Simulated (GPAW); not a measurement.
# 1T-GeClI monolayer: dipole along the normal against field, fitted and tested on a withheld row

System: 1T-GeClI monolayer, 1 I, 1 Ge and 1 Cl in the cell. Cell as run: a = 4.123, b = 4.123, c = 19.177 Å, angles 90.0, 90.0, 120.0°, 3 atoms. From the study “1T-GeClI monolayer in an electric field”.

Method: GPAW, PAW setups; layer in a repeated cell with vacuum, relaxation of atoms and in-plane cell; induced dipole against applied field (GPAW 26.7.0). Settings shared by all rows: cutoff 400 eV. The levels nearest the Fermi level on the mesh lie 2.60 eV apart, so the slab is gapped there: the smearing puts the Fermi level inside the gap, and from either face the ionisation energy is the work function plus 1.6 eV. Both are Kohn-Sham levels on the mesh, and semilocal gaps are too small, so the affinity tends to come out too large and the ionisation energy too small. The relaxation of atoms and cell ran in a fully periodic cell without the dipole layer, so the atoms of this polar layer felt a small spurious field. The layer's cell and atoms come from the relaxation; spin-orbit coupling and temperature are left out.

The table, with one value held back:

```
field (V/Å)  dipole along the normal (e·Å)
       -0.2                        -0.1352
       -0.1                        -0.0956
      -0.05                        -0.0758
          0                              ?
       0.05                        -0.0361
        0.1                        -0.0163
        0.2                         0.0235
        0.3                         0.0633
```

What dipole along the normal should the row at field = 0 V/Å hold? Fit a suitable law to the other rows.

**Law.** In a weak field the induced dipole is proportional to the field, so the points should lie on a straight line whose intercept is the permanent dipole. In symbols, p = c0 + c1 F, with dipole along the normal in e·Å.

**Fit.** Least squares on 7 rows: the means are 0.0428571 for F and -0.0388857 for the value; the sums about the means are Sxx = 0.182143 and Sxy = 0.0723107. So c1 = Sxy/Sxx = 0.397 and c0 = -0.0388857 − c1 × 0.0428571 = -0.0559.

```
field (V/Å)  computed       fit  computed − fit
       -0.2   -0.1352  -0.13530         0.00010
       -0.1   -0.0956  -0.09560         0.00000
      -0.05   -0.0758  -0.07575        -0.00005
       0.05   -0.0361  -0.03605        -0.00005
        0.1   -0.0163  -0.01620        -0.00010
        0.2    0.0235   0.02350         0.00000
        0.3    0.0633   0.06320         0.00010
```

The slope, 0.397 e Å²/V, is the response of the cell; times 14.40 eV Å it is a polarisability volume α of 5.72 Å³. Over the cell's area of 14.72 Å², 4πα/A = 4.88 Å, which in a slab model is d (1 − 1/ε).

**Prediction.** At field = 0 V/Å the law predicts -0.05590 e·Å. The computed value is -0.0552 e·Å, 0.00070 above the prediction (1.3 % of it). The row lies between fitted rows, so this is an interpolation. The miss is 9.9 times the rms residual of the fit, 0.00007.

Measured cost of this study's runs, whether or not they are used above (GPAW, whole script, PBE, GeICl, 3 atoms, k-mesh 9×9, cutoff 400 eV): 8 runs, 12 to 29 s each, on 1 thread of AMD EPYC 7B13 (Zen 3), shared host.

[Logs are printed without paths, hosts, clocks, repeated set-up lines and the standing remarks that a program may print on its own settings, such as how far it seeks lower states.]

[Hosts, paths, dates, database ids (printed as entryN), source tags and the programs' standing remarks are cut or masked in the printed files.]
